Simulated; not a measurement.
# Simulated STM of Cr monolayer on Co(0001), started ferromagnetic

Wanted: filled- and empty-state images of Cr monolayer on Co(0001), started ferromagnetic.

Main program and level: unnamed code; plane-wave DFT, PBE, built-in PAW, in the first sound run; inputs show where later runs differ.

## 1. Set-up

The cell holds 10 atoms: 8 Co and 2 Cr. Its edges and angles: a = 5.020 Å, b = 2.510 Å, c = 25.142 Å, α = 90.0°, β = 90.0°, γ = 60.0°. Vacuum lies along c.

## 2. Relaxation

The structure is relaxed first, because levels and dipoles at a surface follow the positions of the outer atoms.

input.yaml

```yaml
crystal:
  lattice:
    - [5.02, 0.0, 0.0]
    - [1.255, 2.1737237635, 0.0]
    - [0.0, 0.0, 25.14244]
  atoms:
    - { symbol: Co, position: [0.0, 0.0, 0.3380737908], spin: 1.7 }
    - { symbol: Co, position: [0.5, 0.0, 0.3380737908], spin: 1.7 }
    - { symbol: Co, position: [0.33333333, 0.66666667, 0.4190368954], spin: 1.7 }
    - { symbol: Co, position: [0.83333333, 0.66666667, 0.4190368954], spin: 1.7 }
    - { symbol: Co, position: [0.0, 0.0, 0.5], spin: 1.7 }
    - { symbol: Co, position: [0.5, 0.0, 0.5], spin: 1.7 }
    - { symbol: Co, position: [0.33333333, 0.66666667, 0.5809631046], spin: 1.7 }
    - { symbol: Co, position: [0.83333333, 0.66666667, 0.5809631046], spin: 1.7 }
    - { symbol: Cr, position: [0.0, 0.0, 0.6619262092], spin: 3.0 }
    - { symbol: Cr, position: [0.5, 0.0, 0.6619262092], spin: 3.0 }
magnetization:
  spin_polarized: true
kpoints:
  mp_grid: { grid: [7, 13, 1] }
hamiltonian:
  xc: pbe
scf:
  occupations: { method: fermi_dirac, width: 0.1 }
  convergence: { dr2_threshold: 1.0e-08 }
efield:
  axis: 3
  dipole_correction: true
  ramp_position: 0.97
  ramp_width: 0.06
relax:
  f_tol: 0.015
  max_steps: 90
  constraints: [{ sites: [0, 1, 2, 3] }]
output:
  write_potential: true
  write_density: true
  volumetric_format: npy
```

Started as:

```bash
> dft run input.yaml --threads 4 --pin off --max-ram 12288MiB --backend cpu --events-out ev --progress --plain --runs-dir out
```

Numbers of over 12 decimals in the logs are rounded to 6 here.

What it wrote:

```text
Warning: crystal.symmetry: narrowed to the stabiliser of the k-point mesh — unitary ops 4 → 2; excluded 2 operations that carry a point of the 7×13×1 mesh (shift [0, 0, 0]) off the mesh (the run samples exactly the mesh kpoints.mp_grid names, as under crystal.symmetry.detect: false, and its converged state has the mesh's symmetry, not the crystal's; ε∞, the Born charges and the force constants of a linear response (`dielectric:` by the response, `phonons.method: dfpt`) are averaged over those of the crystal's operations that the state keeps within a tolerance, where `mesh_tensors`, `unaveraged_element` or `gamma_mean_max_change_ev_ang2` stands beside them; [rest of the remark cut]
Engine: dft, aarch64-unknown-linux-gnu
Pseudopotentials: kind: paw
Pseudopotential: Co, paw, valence charge 17, recommended cutoff 420 eV (normal), Co.paw
Pseudopotential: Cr, paw, valence charge 14, recommended cutoff 420 eV (normal), Cr.paw
Functional definition: PBE
  parameter kappa = 0.804
  parameter beta = 0.066725
  exchange = pbe_x(kappa = kappa, mu = beta*pi^2/3)
  correlation = pbe_c(beta = beta)
Crystal: 10 atoms, lattice volume = 274.357 Å³
Basis set: ecut = 420 eV, 5391 PW (Γ), exchange–correlation on 72×36×360 points (8 copies of the dense FFT grid, shifted against one another)
Bands: 111, of which v1, the nominal top of the filled ones, is band 82 counted from 1 (81 counted from 0)
Symmetry: 2 space group operations
k-points: 46 of 91 (time reversal used)
Non-local potential: Co, projectors of the file, l = 0: 3, l = 1: 2, l = 2: 3, l = 3: 1
Non-local potential: Cr, projectors of the file, l = 0: 3, l = 1: 2, l = 2: 3, l = 3: 1
PAW form: soft (Blöchl's): semilocal exchange-correlation on the pseudo side does not see the compensation charge
PAW one-centre angular grid: Co, 590 points (default); XC on 64 Gauss nodes
PAW one-centre angular grid: Cr, 590 points (default); XC on 64 Gauss nodes
Initial density: superposition of atomic densities (neutral atoms: chi_scale 0, normalization atom)
Starting moments: Σ|m| = 19.6 μB on 10 of 10 sites
Initial wavefunctions: pseudopotential atomic-orbital guess
Functional: x = pbe(κ = 0.804, μ = 0.219515), c = pbe(β = 0.066725)
SCF iter   1: F=—  HF=-47757.413603 eV  |F-HF|=—  |Δ(HF+E_count)|=         —  Δρ=5.31e-2 (↑5.31e-2 ↓4.39e-2)  dr2=5.12e1  dr2_m=1.93e0  M=17.333 μB ∫|m|=17.797 μB  β_m=1.00  ethr=3.10e-3  p=0.000 e·Å  D=2.49e-7 V/Å  ΔV_dip=-0.00 eV  dr2_dipole=8.26e0  V_vac-E_F(+/−)=7.23/7.23 eV  ⟨swp⟩=9.4  Hψ=50712  notcnv=0  defer=292
Mixer restart at iter 1: flushing history
efield: sawtooth ramp at fractional position 0.9700 (set: `efield.ramp_position`, or a place that a band, a saddle search or an elastic batch's reference lends), width 0.0600; the density the first Hamiltonian is built on has a dipole p = 0.000 e·Å; the dipole correction subtracts the counter field D = 2.49e-7 V/Å, which shifts the + side's vacuum level by -0.00 eV against the − side's; the planar-averaged density in the ramp window peaks in size at 1.1e-5 e/Å³
preconditioner: auto → LDOS  [metal: Δε(μ)=0.003 eV  Ē_g=6.925 eV  σ=0.100 eV  W_gap=0.01  n_scr=56 (ndim 8)  ℏωp=20.5 eV  f_vac=0.536  D(μ)=12.70/eV (n_scr^D=92)]
spin=Collinear: LDOS preconditioning applied to the charge; magnetization (m = ρ↑ − ρ↓) channel mixes plain (no charge-response kernel on spin).
SCF iter   2: F=—  HF=-47753.620185 eV  |F-HF|=—  |Δ(HF+E_count)|=    3.79e0  Δρ=2.05e-2 (↑2.05e-2 ↓1.73e-2)  dr2=8.37e0  dr2_m=1.45e-1  M=17.307 μB ∫|m|=18.278 μB  β_m=0.34  ethr=3.10e-3  p=0.029 e·Å  D=1.91e-2 V/Å  ΔV_dip=-0.48 eV  dr2_dipole=1.45e0  V_vac-E_F(+/−)=5.98/6.46 eV  ⟨swp⟩=3.0  Hψ=20482  notcnv=0  defer=827
density mixer auto → msr1: a metal under ldos (density of states about μ 3.47 of a free-electron gas's, 56 screened modes)
SCF iter   3: F=—  HF=-47756.990876 eV  |F-HF|=—  |Δ(HF+E_count)|=    3.37e0  Δρ=9.04e-3 (↑5.86e-3 ↓9.04e-3)  dr2=4.95e-1  dr2_m=5.99e-2  M=17.017 μB ∫|m|=18.198 μB  β_m=0.40  ethr=3.10e-3  p=0.045 e·Å  D=2.96e-2 V/Å  ΔV_dip=-0.74 eV  dr2_dipole=1.74e-4  V_vac-E_F(+/−)=5.17/5.91 eV  ⟨swp⟩=2.4  Hψ=15417  notcnv=0  defer=864
SCF iter   4: F=—  HF=-47758.923705 eV  |F-HF|=—  |Δ(HF+E_count)|=    1.93e0  Δρ=5.14e-3 (↑4.20e-3 ↓5.14e-3)  dr2=6.83e-1  dr2_m=2.52e-2  M=16.630 μB ∫|m|=17.869 μB  β_m=0.40  ethr=3.02e-4  p=0.043 e·Å  D=2.85e-2 V/Å  ΔV_dip=-0.72 eV  dr2_dipole=3.23e-1  V_vac-E_F(+/−)=4.78/5.50 eV  ⟨swp⟩=2.4  Hψ=17528  notcnv=0  defer=858
SCF iter   5: F=—  HF=-47759.598495 eV  |F-HF|=—  |Δ(HF+E_count)|=   6.75e-1  Δρ=6.24e-3 (↑5.91e-3 ↓6.24e-3)  dr2=1.51e-1  dr2_m=8.30e-2  M=16.269 μB ∫|m|=17.483 μB  β_m=0.70  ethr=3.02e-4  p=0.029 e·Å  D=1.93e-2 V/Å  ΔV_dip=-0.48 eV  dr2_dipole=8.03e-2  V_vac-E_F(+/−)=4.84/5.32 eV  ⟨swp⟩=2.3  Hψ=15320  notcnv=0  defer=842
SCF iter   6: F=—  HF=-47761.577094 eV  |F-HF|=—  |Δ(HF+E_count)|=         —  Δρ=4.62e-2 (↑4.62e-2 ↓3.93e-2)  dr2=9.57e-1  dr2_m=4.55e0  M=12.123 μB ∫|m|=13.618 μB  β_m=1.00  ethr=9.20e-5  p=0.017 e·Å  D=1.11e-2 V/Å  ΔV_dip=-0.28 eV  dr2_dipole=4.17e-1  V_vac-E_F(+/−)=4.82/5.10 eV  ⟨swp⟩=2.5  Hψ=19796  notcnv=0  defer=837  κ⁻¹=6.4e-4(r=4)
SCF iter   7: F=—  HF=-47764.860978 eV  |F-HF|=—  |Δ(HF+E_count)|=    3.28e0  Δρ=6.32e-2 (↑4.78e-2 ↓6.32e-2)  dr2=1.78e2  dr2_m=1.39e0  M=13.362 μB ∫|m|=14.722 μB  β_m=0.70  ethr=3.05e-5  p=0.068 e·Å  D=4.49e-2 V/Å  ΔV_dip=-1.13 eV  dr2_dipole=5.63e1  V_vac-E_F(+/−)=2.68/3.81 eV  ⟨swp⟩=4.2  Hψ=31248  notcnv=0  defer=772
SCF iter   8: F=—  HF=-47761.339190 eV  |F-HF|=—  |Δ(HF+E_count)|=    3.52e0  Δρ=2.39e-2 (↑2.00e-2 ↓2.39e-2)  dr2=1.40e1  dr2_m=9.99e-2  M=11.464 μB ∫|m|=13.889 μB  β_m=0.64  ethr=3.05e-5  p=0.022 e·Å  D=1.42e-2 V/Å  ΔV_dip=-0.36 eV  dr2_dipole=5.78e0  V_vac-E_F(+/−)=4.44/4.80 eV  ⟨swp⟩=4.1  Hψ=33338  notcnv=0  defer=763
SCF iter   9: F=—  HF=-47760.930806 eV  |F-HF|=—  |Δ(HF+E_count)|=   4.08e-1  Δρ=1.91e-2 (↑1.91e-2 ↓1.14e-2)  dr2=1.70e0  dr2_m=2.61e-1  M=11.593 μB ∫|m|=14.046 μB  β_m=0.55  ethr=3.05e-5  p=-0.037 e·Å  D=-2.41e-2 V/Å  ΔV_dip=0.61 eV  dr2_dipole=6.30e-3  V_vac-E_F(+/−)=5.28/4.67 eV  ⟨swp⟩=4.0  Hψ=31433  notcnv=0  defer=805
SCF iter  10: F=—  HF=-47760.602198 eV  |F-HF|=—  |Δ(HF+E_count)|=   3.29e-1  Δρ=6.02e-3 (↑5.47e-3 ↓6.02e-3)  dr2=7.50e-1  dr2_m=4.13e-2  M=11.610 μB ∫|m|=13.864 μB  β_m=0.56  ethr=3.05e-5  p=-0.018 e·Å  D=-1.16e-2 V/Å  ΔV_dip=0.29 eV  dr2_dipole=3.27e-1  V_vac-E_F(+/−)=5.30/5.01 eV  ⟨swp⟩=3.0  Hψ=23498  notcnv=0  defer=809
[...]
SCF iter   6: F=—  HF=-47760.770150 eV  |F-HF|=—  |Δ(HF+E_count)|=   7.21e-6  Δρ=4.69e-5 (↑4.69e-5 ↓4.48e-5)  dr2=4.02e-6  dr2_m=4.75e-6  M=11.065 μB ∫|m|=13.433 μB  β_m=0.74  ethr=1.03e-8  p=-0.017 e·Å  D=-1.09e-2 V/Å  ΔV_dip=0.28 eV  dr2_dipole=5.09e-7  V_vac-E_F(+/−)=5.26/4.99 eV  ⟨swp⟩=2.8  Hψ=17086  notcnv=0  defer=853
SCF iter   7: F=—  HF=-47760.770155 eV  |F-HF|=—  |Δ(HF+E_count)|=   4.68e-6  Δρ=4.25e-5 (↑4.25e-5 ↓1.40e-5)  dr2=6.56e-6  dr2_m=9.96e-7  M=11.065 μB ∫|m|=13.435 μB  β_m=0.66  ethr=2.45e-9  p=-0.017 e·Å  D=-1.09e-2 V/Å  ΔV_dip=0.27 eV  dr2_dipole=6.81e-11  V_vac-E_F(+/−)=5.26/4.99 eV  ⟨swp⟩=2.6  Hψ=19158  notcnv=0  defer=853
SCF iter   8: F=—  HF=-47760.770153 eV  |F-HF|=—  |Δ(HF+E_count)|=   1.61e-6  Δρ=1.53e-5 (↑1.53e-5 ↓1.13e-5)  dr2=2.41e-6  dr2_m=1.95e-7  M=11.065 μB ∫|m|=13.435 μB  β_m=0.60  ethr=2.45e-9  p=-0.017 e·Å  D=-1.09e-2 V/Å  ΔV_dip=0.27 eV  dr2_dipole=8.76e-7  V_vac-E_F(+/−)=5.26/4.99 eV  ⟨swp⟩=2.3  Hψ=17935  notcnv=0  defer=853
SCF iter   9: F=—  HF=-47760.770153 eV  |F-HF|=—  |Δ(HF+E_count)|=   5.71e-8  Δρ=5.42e-6 (↑5.42e-6 ↓3.41e-6)  dr2=1.64e-7  dr2_m=2.43e-8  M=11.065 μB ∫|m|=13.435 μB  β_m=0.57  ethr=1.47e-9  p=-0.017 e·Å  D=-1.09e-2 V/Å  ΔV_dip=0.27 eV  dr2_dipole=1.35e-10  V_vac-E_F(+/−)=5.26/4.99 eV  ⟨swp⟩=2.1  Hψ=14510  notcnv=0  defer=853
SCF iter  10: F=—  HF=-47760.770153 eV  |F-HF|=—  |Δ(HF+E_count)|=   2.09e-7  Δρ=1.69e-6 (↑1.69e-6 ↓1.26e-6)  dr2=1.75e-8  dr2_m=3.22e-9  M=11.065 μB ∫|m|=13.435 μB  β_m=0.56  ethr=9.99e-11  p=-0.017 e·Å  D=-1.09e-2 V/Å  ΔV_dip=0.27 eV  dr2_dipole=2.71e-9  V_vac-E_F(+/−)=5.26/4.99 eV  ⟨swp⟩=3.5  Hψ=20655  notcnv=0  defer=853
SCF iter  11: F=—  HF=-47760.770153 eV  |F-HF|=—  |Δ(HF+E_count)|=   4.38e-8  Δρ=8.23e-7 (↑8.23e-7 ↓6.76e-7)  dr2=2.78e-9  dr2_m=1.09e-9  M=11.065 μB ∫|m|=13.436 μB  β_m=0.69  ethr=1.06e-11  p=-0.017 e·Å  D=-1.09e-2 V/Å  ΔV_dip=0.27 eV  dr2_dipole=1.12e-9  V_vac-E_F(+/−)=5.26/4.99 eV  ⟨swp⟩=2.5  Hψ=17266  notcnv=0  defer=853
SCF iter  12: F=—  HF=-47760.770153 eV  |F-HF|=—  |Δ(HF+E_count)|=   1.74e-8  Δρ=1.35e-6 (↑9.42e-7 ↓1.35e-6)  dr2=1.57e-8  dr2_m=3.05e-10  M=11.065 μB ∫|m|=13.435 μB  β_m=0.69  ethr=1.69e-12  p=-0.017 e·Å  D=-1.09e-2 V/Å  ΔV_dip=0.27 eV  dr2_dipole=1.77e-9  V_vac-E_F(+/−)=5.26/4.99 eV  ⟨swp⟩=2.6  Hψ=16767  notcnv=0  defer=853
SCF iter  13: F=-47760.770153 eV  HF=-47760.770153 eV  |F-HF|=5.46e-10  |Δ(HF+E_count)|=   1.67e-9  Δρ=2.64e-7 (↑1.67e-7 ↓2.64e-7)  dr2=9.77e-10  dr2_m=2.25e-11  M=11.065 μB ∫|m|=13.436 μB  ethr=1.69e-12  p=-0.017 e·Å  D=-1.09e-2 V/Å  ΔV_dip=0.27 eV  dr2_dipole=1.28e-10  V_vac-E_F(+/−)=5.26/4.99 eV  ⟨swp⟩=6.6  Hψ=57038  notcnv=0
the starting moments were not kept: 2 of 10 ended reversed and 8 kept their direction, counting a site from 0.1 μB. The largest reversed, site 8 (counted from 0, in the order of the report's site_moments_mub), started with +3.0 μB and closes at -2.6e-1 μB in its sphere.
SCF 4 converged in 13 iterations: F = -47760.770153 eV  dr2 = 9.77e-10
relax step   4: F+E_penalty+E_count = -47760.77015319 eV  Δ(F+E_penalty+E_count) = -1.123e-3 eV  max|allowed force component| = 1.325e-2 eV/Å  Δτ_max = 0.0175 Å  (13 SCF iters, accepted)
NSCF: frozen V_eff on 46 k-points
the band table was solved once a step of the walk had ended and its energy, with any forces and stress, was formed, with the checks that follow a solve (53972 applications of the Hamiltonian). They found nothing against the state; the energy, forces and stress were not computed again (output.eigenvalues in the input reference)
WARN: The output density's exchange-correlation potential varies sharply where the density is thin. Do not read a vacuum level from v_tot or v_xc, or from such a field of the output density. On a cell that repeats whose density bears no net charge and no dipole along the vacuum's axis use v_es (v_loc + v_h of the components); under efield.dipole_correction with no amplitude use v_es + v_field, which holds any externa [...]
SCF converged after 13 iterations
Magnetization: 11.0652 μB (87.5326 up, 76.4674 down)
Absolute magnetization: 13.4394 μB (∫|ρ↑−ρ↓|, with the PAW one-centre terms)
Spin contamination: 0.6055 ħ² per cell (⟨S²⟩ above its minimum at these occupations)
Per-site moments (μB) at R_I (Å): [(1.807556, 1.030734), (1.807556, 1.030734), (1.730386, 1.018988), (1.730386, 1.018988), (1.649508, 1.018988), (1.649508, 1.018988), (0.882801, 0.997611), (0.882801, 0.997611), (-0.260270, 0.997611), (-0.260270, 0.997611)]
Free energy (F): -47760.770153 eV
Harris-Foulkes:  -47760.770153 eV  (|F-HF|=5.46e-10)
Internal energy: -47760.385644 eV  (E = F + TS)
E sigma→0 (E₀):  -47760.577899 eV
Entropy (-TS):   -0.384509 eV (-38.451 meV/atom)
Fermi energy:    4.575083 eV
Dipole field:    D = -0.010938 V/Å  (p = -0.016583 e·Å, saw-weighted, corrected)
Work function:   Φ+ = 5.2602 eV   Φ− = 4.9852 eV
Levels:          The Fermi level and band energies are counted from a zero that moves with the ramp; work functions are not
--- Per-component energies (eV) ---
  E_band       = -4561.331324
  E_kinetic    = 4310.083131
  E_local      = -377807.917062  (includes V_loc(G=0)·N_el)
  E_nonlocal   = 3795.250792
  E_hartree    = 185762.927390
  E_xc         = -1546.132143
  E_vxc        = -1990.578519  (∫ρ·V_xc dr)
  E_paw        = -14514.386174  (= ΣΔE_a)
  E_vpaw       = -4393.689886  (= ΣTr[D̂ρ^β])
  E_aug_tail   = 0.001275  (compensation charges beyond the density's cutoff)
  E_efield     = 0.000091  (sawtooth field / dipole correction)
  E_vefield    = -0.332295  (∫n·V_field dr)
  E_ewald      = 152239.787055
  E_smearing   = -0.384509  (= −TS)
  E_closure    = 0.000000  (closes the sum)
  Σ components = -47760.770153   (vs F -47760.770153, Δ=0.00e0)
--- Forces (eV/Å), atoms counted from 1 ---
  atom   1  Co     0.00039884     0.00028430     0.39326399
  atom   2  Co     0.00039884     0.00028430     0.39326399
  atom   3  Co    -0.00030882    -0.00042464    -0.39796809
  atom   4  Co    -0.00030882    -0.00042464    -0.39796809
  atom   5  Co    -0.00006568     0.00011160     0.01324855
  atom   6  Co    -0.00006568     0.00011160     0.01324855
  atom   7  Co     0.00002733    -0.00001000    -0.00499626
  atom   8  Co     0.00002733    -0.00001000    -0.00499626
  atom   9  Cr    -0.00005168     0.00003873    -0.00355092
  atom  10  Cr    -0.00005168     0.00003873    -0.00355092
  max |Σ_I F_I| component: 5.48e-6 eV/Å
--- Band table (eV; the first three rows and the last of 92) ---
  k-point 0 ↑: bands = [... 78 lower, 3.5143, 3.6458, 3.6484, 3.6618, 3.8323, 3.9388, 4.0145, 4.0689, ... 25 higher]
  k-point 1 ↑: bands = [... 78 lower, 3.5032, 3.5578, 3.6195, 3.6531, 3.6709, 3.8852, 3.9271, 4.0368, ... 25 higher]
  k-point 2 ↑: bands = [... 78 lower, 3.3528, 3.5057, 3.5471, 3.5776, 3.7227, 3.7274, 3.9110, 4.1223, ... 25 higher]
  k-point 45 ↓: bands = [... 78 lower, 4.6232, 4.6494, 4.7668, 4.7866, 4.8656, 4.8927, 5.0408, 5.0662, ... 25 higher]
--- Relaxed structure (4 steps of the walk, 4 accepted, 0 SCFs on fresh bases) ---
  F+E_penalty+E_count = -47760.77015319 eV   max|allowed force component| = 1.325e-2 eV/Å
  atoms:
    - { symbol: Co, position: [0.0, 0.0, 0.338074] }
    - { symbol: Co, position: [0.500000, 0.0, 0.338074] }
    - { symbol: Co, position: [0.333333, 0.66666667, 0.419037] }
    - { symbol: Co, position: [0.833333, 0.66666667, 0.419037] }
    - { symbol: Co, position: [-0.000464075, 0.000742847, 0.498652] }
    - { symbol: Co, position: [0.499536, 0.000742847, 0.498652] }
    - { symbol: Co, position: [0.333121, 0.667110, 0.579656] }
    - { symbol: Co, position: [0.833121, 0.667110, 0.579656] }
    - { symbol: Cr, position: [-0.000183999, 0.000415084, 0.656669] }
    - { symbol: Cr, position: [0.499816, 0.000415084, 0.656669] }
```

Wall time 13 min (4 threads of Arm Neoverse V1, shared host); peak memory 2.2 GiB.

The steps of the relaxation:

| step | energy less that of the first step (eV) | largest force component (eV/Å) |
| --- | --- | --- |
| 1 | 0.0000 | 0.5082 |
| 2 | -0.0385 | 0.3261 |
| 3 | -0.0596 | 0.0767 |
| 4 | -0.0607 | 0.0132 |

The atoms that moved most (Å):

| atom | dx | dy | dz | length |
| --- | --- | --- | --- | --- |
| Cr9 | 0.000 | 0.001 | -0.132 | 0.132 |
| Cr10 | 0.000 | 0.001 | -0.132 | 0.132 |
| Co6 | -0.001 | 0.002 | -0.034 | 0.034 |
| Co5 | -0.001 | 0.002 | -0.034 | 0.034 |
| Co7 | -0.001 | 0.001 | -0.033 | 0.033 |
| Co8 | -0.001 | 0.001 | -0.033 | 0.033 |

Numbers from this step:

```yaml
energy_at_zero_smearing: -47760.5779 eV
total_moment: 11.07 μB
work_function_upper_face: 5.260 eV
work_function_lower_face: 4.985 eV
dipole_along_the_normal: -0.01658 e·Å
step_between_the_vacuum_levels: 0.2750 eV
```

Site moment by atom:

| atom | site moment (μB) |
| --- | --- |
| Co1 | 1.81 |
| Co2 | 1.81 |
| Co3 | 1.73 |
| Co4 | 1.73 |
| Co5 | 1.65 |
| Co6 | 1.65 |
| Co7 | 0.88 |
| Co8 | 0.88 |
| Cr9 | -0.26 |
| Cr10 | -0.26 |

The relaxation took 4 steps and lowered the energy by 0.061 eV; the largest force on the free atoms ends at 0.013 eV/Å.

The work function of the upper face is 5.26 eV.

[end of part 1 of 4]

[Logs are printed without paths, hosts, clocks, repeated set-up lines and the standing remarks that a program may print on its own settings, such as how far it seeks lower states.]

[Hosts, paths, dates, database ids (printed as entryN), source tags and the programs' standing remarks are cut or masked in the printed files.]
